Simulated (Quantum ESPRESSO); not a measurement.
# Band extrema and thermoelectric coefficients of MgHgSe2 (invented, CuAu-ordered zincblende type), part 5 of 7

Aim: where do the bands of MgHgSe2 (invented, CuAu-ordered zincblende type) have their extrema, how heavy are electrons and holes, and what Seebeck coefficient follows?

Quantum ESPRESSO 7.5; DFT PBE, scalar-relativistic, plane waves, GBRV ultrasoft pseudopotentials.

So far, gap on the ground-state mesh (eV): step 2 (a first look on a coarse mesh) 0.740; step 3 (relaxing the structure) 0.529. The relaxed cell has a = 4.361, c = 6.046 Å (conventional setting).

## Step 6: Bands along a path

The levels are followed along a path through the zone.

A path through the symmetry points, for the eye.

The input, bands.in:

```
&CONTROL
  verbosity = 'high'
  calculation = 'bands'
  prefix      = 'x'
  outdir      = './tmp'
  pseudo_dir  = './pseudo'
/
&SYSTEM
  nbnd = 27
  ibrav       = 0
  nat         = 4
  ntyp        = 3
  ecutwfc     = 45.0
  ecutrho     = 270.0
  occupations = 'fixed'
/
&ELECTRONS
  diago_full_acc = .true.
  diago_thr_init = 1.0d-9
  conv_thr         = 1.0d-12
  mixing_beta      = 0.7
  electron_maxstep = 100
/
ATOMIC_SPECIES
 Mg     24.3050  Mg.upf
 Hg    200.5920  Hg.upf
 Se     78.9710  Se.upf
CELL_PARAMETERS angstrom
     4.360780812    0.000000000    0.000000000
     0.000000000    4.360780812    0.000000000
     0.000000000    0.000000000    6.046310794
ATOMIC_POSITIONS crystal
 Mg     0.000000000   0.000000000   0.000000000
 Hg     0.500000000   0.500000000   0.500000000
 Se     0.000000000   0.500000000   0.234718201
 Se     0.500000000   0.000000000   0.765281799
K_POINTS crystal
 75
   0.000000000  0.000000000  0.000000000 1
   0.000000000  0.062500000  0.000000000 1
   0.000000000  0.125000000  0.000000000 1
   0.000000000  0.187500000  0.000000000 1
   0.000000000  0.250000000  0.000000000 1
   0.000000000  0.312500000  0.000000000 1
   0.000000000  0.375000000  0.000000000 1
   0.000000000  0.437500000  0.000000000 1
      [... 67 more points cut here ...]
```

Command:

```console
$ OMP_NUM_THREADS=1 mpirun -n 4 pw.x -nk 4 -in bands.in > bands.out
```

Log:

```text
[banner, memory and clock lines left out]
Program PWSCF v.7.5

     Atomic positions and unit cell read from directory:
     ./tmp/x.save/

     Message from routine setup:
     using ibrav=0 with symmetry is DISCOURAGED, use correct ibrav instead

     G-vector sticks info

     bravais-lattice index     =            0
     lattice parameter (alat)  =       8.2407  a.u.
     unit-cell volume          =     775.9176 (a.u.)^3
     number of atoms/cell      =            4
     number of atomic types    =            3
     number of electrons       =        34.00
     number of Kohn-Sham states=           27
     kinetic-energy cutoff     =      45.0000  Ry
     charge density cutoff     =     270.0000  Ry
     Exchange-correlation= SLA  PW   PBE  PBE
                           (   1   4   3   4   0   0   0)

     celldm(1)=   8.240681  celldm(2)=   0.000000  celldm(3)=   0.000000
     celldm(4)=   0.000000  celldm(5)=   0.000000  celldm(6)=   0.000000

     crystal axes: (cart. coord. in units of alat)
               a(1) = (   1.000000   0.000000   0.000000 )
               a(2) = (   0.000000   1.000000   0.000000 )
               a(3) = (   0.000000   0.000000   1.386520 )

     reciprocal axes: (cart. coord. in units 2 pi/alat)
               b(1) = (  1.000000  0.000000  0.000000 )
               b(2) = (  0.000000  1.000000  0.000000 )
               b(3) = (  0.000000  0.000000  0.721230 )

     PseudoPot. # 1 for Mg read from file:
     ./pseudo/Mg.upf
     Pseudo is Ultrasoft, Zval = 10.0
     Using radial grid of  821 points,  7 beta functions with:
                l(1) =   0
                l(2) =   0
                l(3) =   0
                l(4) =   1
                l(5) =   1
                l(6) =   2
                l(7) =   2
     Q(r) pseudized with  8 coefficients,  rinner =    1.200   1.200   1.200
                                                       1.200   1.200

     PseudoPot. # 2 for Hg read from file:
     ./pseudo/Hg.upf
     Pseudo is Ultrasoft + core correction, Zval = 12.0
     Using radial grid of  985 points,  6 beta functions with:
                l(1) =   0
                l(2) =   0
                l(3) =   1
                l(4) =   1
                l(5) =   2
                l(6) =   2
     Q(r) pseudized with  8 coefficients,  rinner =    2.000   2.000   2.000
                                                       2.000   2.000

     PseudoPot. # 3 for Se read from file:
     ./pseudo/Se.upf
     Pseudo is Ultrasoft + core correction, Zval =  6.0
     Using radial grid of  877 points,  6 beta functions with:
                l(1) =   0
                l(2) =   0
                l(3) =   1
                l(4) =   1
                l(5) =   2
                l(6) =   2
     Q(r) pseudized with  8 coefficients,  rinner =    1.300   1.300   1.300
                                                       1.300   1.300

     atomic species   valence    mass     pseudopotential
     Mg               10.00    24.30500     Mg( 1.00)
     Hg               12.00   200.59200     Hg( 1.00)
     Se                6.00    78.97100     Se( 1.00)

      8 Sym. Ops. (no inversion) found

   Cartesian axes

     site n.     atom                  positions (alat units)
         1        Mg     tau(   1) = (   0.0000000   0.0000000   0.0000000  )
         2        Hg     tau(   2) = (   0.5000000   0.5000000   0.6932601  )
         3        Se     tau(   3) = (   0.0000000   0.5000000   0.3254415  )
         4        Se     tau(   4) = (   0.5000000   0.0000000   1.0610787  )

   Crystallographic axes

     site n.     atom                  positions (cryst. coord.)
         1        Mg     tau(   1) = (  0.0000000  0.0000000  0.0000000  )
         2        Hg     tau(   2) = (  0.5000000  0.5000000  0.5000000  )
         3        Se     tau(   3) = (  0.0000000  0.5000000  0.2347182  )
         4        Se     tau(   4) = (  0.5000000  0.0000000  0.7652818  )

     number of k points=    75
                       cart. coord. in units 2pi/alat
        k(    1) = (   0.0000000   0.0000000   0.0000000), wk =   0.0266667
        k(    2) = (   0.0000000   0.0625000   0.0000000), wk =   0.0266667
        k(    3) = (   0.0000000   0.1250000   0.0000000), wk =   0.0266667
        k(    4) = (   0.0000000   0.1875000   0.0000000), wk =   0.0266667
        k(    5) = (   0.0000000   0.2500000   0.0000000), wk =   0.0266667
        k(    6) = (   0.0000000   0.3125000   0.0000000), wk =   0.0266667
        [...]

                       cryst. coord.
        k(    1) = (   0.0000000   0.0000000   0.0000000), wk =   0.0266667
        k(    2) = (   0.0000000   0.0625000   0.0000000), wk =   0.0266667
        k(    3) = (   0.0000000   0.1250000   0.0000000), wk =   0.0266667
        k(    4) = (   0.0000000   0.1875000   0.0000000), wk =   0.0266667
        k(    5) = (   0.0000000   0.2500000   0.0000000), wk =   0.0266667
        k(    6) = (   0.0000000   0.3125000   0.0000000), wk =   0.0266667
        [...]

     Dense  grid:    58203 G-vectors     FFT dimensions: (  45,  45,  60)

     Smooth grid:    31653 G-vectors     FFT dimensions: (  36,  36,  50)

     Dynamical RAM for                 wfc:       1.63 MB

     Dynamical RAM for     wfc (w. buffer):       1.63 MB

     Dynamical RAM for           str. fact:       2.66 MB

     Dynamical RAM for           local pot:       0.00 MB

     Dynamical RAM for          nlocal pot:       4.41 MB

     Dynamical RAM for                qrad:       5.28 MB

     Dynamical RAM for          rho,v,vnew:       5.45 MB

     Dynamical RAM for           G-vectors:       3.57 MB

     Dynamical RAM for          h,s,v(r/c):       0.13 MB

     Dynamical RAM for          <psi|beta>:       0.03 MB

     Dynamical RAM for                 psi:       3.26 MB

     Dynamical RAM for                hpsi:       3.26 MB

     Dynamical RAM for                spsi:       3.26 MB

     Dynamical RAM for      wfcinit/wfcrot:       3.28 MB

     Dynamical RAM for           addusdens:      46.62 MB

     The potential is recalculated from file :
     ./tmp/x.save/charge-density

     Starting wfcs are   22 randomized atomic wfcs +    5 random wfcs

     Band Structure Calculation
     Davidson diagonalization with overlap

     Computing kpt #:     1  of    19 on this pool

     Computing kpt #:     2  of    19 on this pool

     Computing kpt #:     3  of    19 on this pool

     Computing kpt #:     4  of    19 on this pool

     Computing kpt #:     5  of    19 on this pool

     Computing kpt #:     6  of    19 on this pool

     Computing kpt #:     7  of    19 on this pool

     Computing kpt #:     8  of    19 on this pool

     Computing kpt #:     9  of    19 on this pool

     Computing kpt #:    10  of    19 on this pool

     Computing kpt #:    11  of    19 on this pool

     Computing kpt #:    12  of    19 on this pool

     Computing kpt #:    13  of    19 on this pool

     Computing kpt #:    14  of    19 on this pool

     Computing kpt #:    15  of    19 on this pool

     Computing kpt #:    16  of    19 on this pool

     Computing kpt #:    17  of    19 on this pool

     Computing kpt #:    18  of    19 on this pool

     Computing kpt #:    19  of    19 on this pool

     ethr =  1.00E-09,  avg # of iterations = 46.8

     End of band structure calculation

          k = 0.0000 0.0000 0.0000 (  3945 PWs)   bands (ev):

   -70.8963 -37.6728 -37.6620 -37.6620  -8.1456  -7.5144  -1.9316  -1.9316
    -1.7404  -1.6983  -1.4676   0.2230   2.4009   2.4009   3.9677   4.1546
     4.1546   4.6840   7.6515   7.9952  10.3824  10.3824  10.4071  13.1623
    14.1690  14.2260  14.2952

          k = 0.0000 0.0625 0.0000 (  3959 PWs)   bands (ev):

   -70.8963 -37.6728 -37.6620 -37.6620  -8.1350  -7.5150  -1.9342  -1.9307
    -1.7316  -1.6887  -1.4717   0.2230   2.3359   2.4200   3.8314   3.9529
     4.1452   4.9883   7.7131   8.0717  10.3214  10.4050  10.4606  13.1335
    13.8699  14.1314  14.2663

          k = 0.0000 0.1250 0.0000 (  3959 PWs)   bands (ev):

   -70.8963 -37.6728 -37.6621 -37.6620  -8.1042  -7.5174  -1.9390  -1.9280
    -1.7074  -1.6624  -1.4834   0.2209   2.1733   2.4760   3.3608   3.8679
     4.1167   5.4359   7.8459   8.3173  10.2048  10.4709  10.6001  12.9794
    13.4142  13.7531  13.9762

          k = 0.0000 0.1875 0.0000 (  3957 PWs)   bands (ev):

   -70.8963 -37.6727 -37.6621 -37.6620  -8.0553  -7.5234  -1.9406  -1.9240
    -1.6744  -1.6240  -1.5007   0.2105   1.9813   2.5650   2.8997   3.7153
     4.0683   5.8647   7.9994   8.6773  10.1561  10.5744  10.7698  12.7128
    12.9693  13.2703  13.6001

     [... levels at further points cut ...]
          k = 0.5000 0.5000 0.3606 (  3912 PWs)   bands (ev):

   -70.8963 -37.6726 -37.6624 -37.6624  -7.5464  -7.5464  -1.7375  -1.6822
    -1.5941  -1.4389  -1.4389  -0.1347   0.9858   1.8818   2.2675   2.2675
     2.3589   8.0722   9.4324   9.4324  10.5170  10.9021  10.9021  11.5594
    11.8226  14.5356  14.6810

     XML data file, pseudopotentials, collected wavefunctions
```

Wall time 29 s (4 MPI ranks of Intel Xeon Platinum 8488C (Sapphire Rapids), shared host); peak memory 0.11 GiB.

Electronic bands along the path, in eV, zero at the Fermi or highest occupied level of the dense run; v1 is the highest filled band, c1 the lowest empty one:

| point | v4 | v3 | v2 | v1 | c1 | c2 | c3 | c4 |
| --- | --- | --- | --- | --- | --- | --- | --- | --- |
| Γ | -1.75 | -0.19 | 0.00 | 0.00 | 0.53 | 3.50 | 3.84 | 6.23 |
| halfway | -1.66 | -1.47 | -0.66 | -0.15 | 2.10 | 4.02 | 4.85 | 6.11 |
| X | -1.85 | -1.72 | -1.04 | -0.47 | 2.97 | 4.59 | 5.51 | 5.92 |
| halfway | -1.71 | -1.60 | -1.53 | -1.20 | 2.91 | 4.11 | 4.35 | 5.70 |
| M | -1.70 | -1.53 | -1.53 | -1.44 | 2.37 | 3.29 | 3.29 | 5.12 |
| halfway | -1.95 | -1.83 | -0.93 | -0.80 | 2.75 | 4.22 | 5.09 | 5.89 |
| Γ | -1.75 | -0.19 | 0.00 | 0.00 | 0.53 | 3.50 | 3.84 | 6.23 |
| halfway | -1.59 | -1.07 | -0.24 | -0.24 | 1.67 | 3.70 | 3.96 | 5.49 |
| Z | -1.34 | -1.34 | -0.56 | -0.56 | 2.68 | 3.71 | 4.25 | 4.73 |
| halfway | -1.20 | -0.96 | -0.66 | -0.47 | 2.22 | 3.88 | 5.52 | 6.07 |
| R | -1.04 | -0.78 | -0.45 | -0.38 | 1.50 | 3.50 | 6.13 | 6.27 |
| halfway | -1.84 | -1.83 | -1.06 | -0.93 | 2.98 | 4.83 | 5.33 | 5.71 |
| A | -2.27 | -1.89 | -1.89 | -1.80 | 3.92 | 5.28 | 5.28 | 6.36 |
| halfway | -1.92 | -1.78 | -0.78 | -0.46 | 2.80 | 4.80 | 5.74 | 5.86 |
| Z | -1.34 | -1.34 | -0.56 | -0.56 | 2.68 | 3.71 | 4.25 | 4.73 |
| jump to X | -1.85 | -1.72 | -1.04 | -0.47 | 2.97 | 4.59 | 5.51 | 5.92 |
| halfway | -1.23 | -1.14 | -1.04 | -0.42 | 2.27 | 4.00 | 5.74 | 6.32 |
| R | -1.04 | -0.78 | -0.45 | -0.38 | 1.50 | 3.50 | 6.13 | 6.27 |
| jump to M | -1.70 | -1.53 | -1.53 | -1.44 | 2.37 | 3.29 | 3.29 | 5.12 |
| halfway | -1.88 | -1.75 | -1.72 | -1.72 | 3.10 | 4.01 | 4.01 | 5.59 |
| A | -2.27 | -1.89 | -1.89 | -1.80 | 3.92 | 5.28 | 5.28 | 6.36 |

The electronic bands as a text plot (rows in eV, shown from -4.6 to 4.7 only):

```
    4.5 |  + +++ ++     + ++      + +      +        + +++      +
    4.1 | + +     +    + +  ++  ++++                 + + ++   +
    3.8 |+++       +    +    +++++++++++ ++  ++++     ++   +    +
    3.4 |+          ++++      ++        +   +    +          ++ +
    3.0 |     +++++     +                         ++    +     +
    2.6 |    +     ++ ++ +        +++      +        ++++ +   +
    2.2 |   +        +    ++     +   +    +               +
    1.8 |  +                +   +     ++ +                 +
    1.4 | +                             +                   +
    1.0 |                    + +
    0.6 |+                    +
    0.3 |
   -0.1 |****               *****
   -0.5 |  *****          **** * ***********       **********
   -0.9 | *   ****      **  *   *    *******      ** *  *****
   -1.3 |  ***  *********        ******  *****   *  **** **
   -1.7 |**** ******************* **       * ****  ******    ****
   -2.1 | ** **         *****       *       ******** *         **
   -2.5 |   **           *                   *****  *
   -2.9 |     ******   **            *             *    *
   -3.2 |           ***           *   **    *******    * **  ****
   -3.6 |                       ** **   ****         **    **
   -4.0 |**********     ********     **           ***   *
   -4.4 |          *****               ***********       ********
         Γ     X     M        Γ   Z     R      A       Z|X R|M  A
```

On this path the gap is direct, 0.53 eV, with the valence top at Γ and the conduction bottom at Γ.

(Continued in part 6 of 7.)

[Launcher and loader lines and one remark on files are left out of these logs.]

[Logs are printed without paths, hosts, clocks, repeated set-up lines and the standing remarks that a program may print on its own settings, such as how far it seeks lower states.]

[Hosts, paths, dates, database ids (printed as entryN), source tags and the programs' standing remarks are cut or masked in the printed files.]
